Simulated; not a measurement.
Records of electronic-structure calculations.

```
F-SnSn-F chair monolayer in a perpendicular field
1.0
     4.97058    0.00000    0.00000
    -2.48529    4.30465    0.00000
     0.00000    0.00000   22.46529
F Sn
2 2
Direct
  0.66667 0.33333 0.40062
  0.33333 0.66667 0.59938
  0.66667 0.33333 0.48795
  0.33333 0.66667 0.51205
# method: plane-wave DFT, PBE-D3(BJ), built-in PAW (and 1 further level or step)
# program: unnamed code
# settings of one run: cutoff 420 eV, 12×12×1 k-mesh, smearing width 0.02585 eV, 1 layers, stack F-SnSn-F chair monolayer
# cost: 4 runs, 4.2 min in all on 2 threads of Intel Xeon Platinum 8488C (Sapphire Rapids), shared host (the runs of this entry)
# notes: The program’s warnings: xc potential rough in thin density. Spin-orbit coupling is left out, which matters for the bands of elements this heavy.
# gap without field: none
# work function, upper face: 6.92 eV
# equivalent conductor thickness, atoms held: 3.45 Å
```

[Logs are printed without paths, hosts, clocks, repeated set-up lines and the standing remarks that a program may print on its own settings, such as how far it seeks lower states.]

[Hosts, paths, dates, database ids (printed as entryN), source tags and the programs' standing remarks are cut or masked in the printed files.]

[Maps of the electrostatic potential energy from the program leave out the sawtooth potential of an applied field or a dipole correction, so their vacuum need not be flat; planar profiles and work functions include it.]
